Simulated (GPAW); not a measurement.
# Zr(0001): dipole along the normal against field, fitted and tested on a withheld row

System: Zr(0001), 7 Zr in the cell. Cell as run: a = 3.230, b = 3.230, c = 33.436 Å, angles 90.0, 90.0, 60.0°, 7 atoms. From the study “Screening of a field by a 7-layer slab of Zr(0001)”.

Method: GPAW, PAW setups; slab in vacuum, relaxation; induced dipole against applied field (GPAW 26.7.0). Settings shared by all rows: cutoff 400 eV. The in-plane lattice was kept as typed, which isn't the functional's own and leaves some strain; spin-orbit coupling and temperature are left out.

The table, with one value held back:

| field (V/Å) | dipole along the normal (e·Å) |
| --- | --- |
| -0.2 | -0.1999 |
| -0.1 | -0.0990 |
| -0.05 | -0.0488 |
| 0 | ? |
| 0.05 | 0.0520 |
| 0.1 | 0.1023 |
| 0.2 | 0.2030 |
| 0.3 | 0.3038 |

Choose a law, fit it, and give the withheld dipole along the normal (field = 0 V/Å).

**Law.** In a weak field the induced dipole is proportional to the field, so the points should lie on a straight line whose intercept is the permanent dipole. In symbols, p = c0 + c1 F, with dipole along the normal in e·Å.

**Fit.** Least squares on 7 rows: the means are 0.0428571 for F and 0.0447714 for the value; the sums about the means are Sxx = 0.182143 and Sxy = 0.183459. So c1 = Sxy/Sxx = 1.00722 and c0 = 0.0447714 − c1 × 0.0428571 = 0.0016047.

| field (V/Å) | computed | fit | computed − fit |
| --- | --- | --- | --- |
| -0.2 | -0.1999 | -0.19984 | -0.00006 |
| -0.1 | -0.0990 | -0.09912 | 0.00012 |
| -0.05 | -0.0488 | -0.04876 | -0.00004 |
| 0.05 | 0.0520 | 0.05197 | 0.00003 |
| 0.1 | 0.1023 | 0.10233 | -0.00003 |
| 0.2 | 0.2030 | 0.20305 | -0.00005 |
| 0.3 | 0.3038 | 0.30377 | 0.00003 |

The slope, 1.01 e Å²/V, is the response of the cell; times 14.40 eV Å it is a polarisability volume α of 14.5 Å³. Over the cell's area of 9.035 Å², 4πα/A = 20.2 Å, which in a slab model is d (1 − 1/ε).

**Prediction.** At field = 0 V/Å the law predicts 0.00160 e·Å. The computed value is 0.0016 e·Å, within one unit of its last digit of the prediction. The row lies between fitted rows, so this is an interpolation. The miss is of the size of the rounding of the printed values.

Measured cost of this study's runs, whether or not they are used above (GPAW, whole script, PBE, Zr, 7 atoms, k-mesh 11×11, cutoff 400 eV): 8 runs, 3.2 to 12 min each, on 1 thread of Intel Xeon Platinum 8488C (Sapphire Rapids), shared host.

[Hosts, paths, dates, database ids (printed as entryN), source tags and the programs' standing remarks are cut or masked in the printed files.]
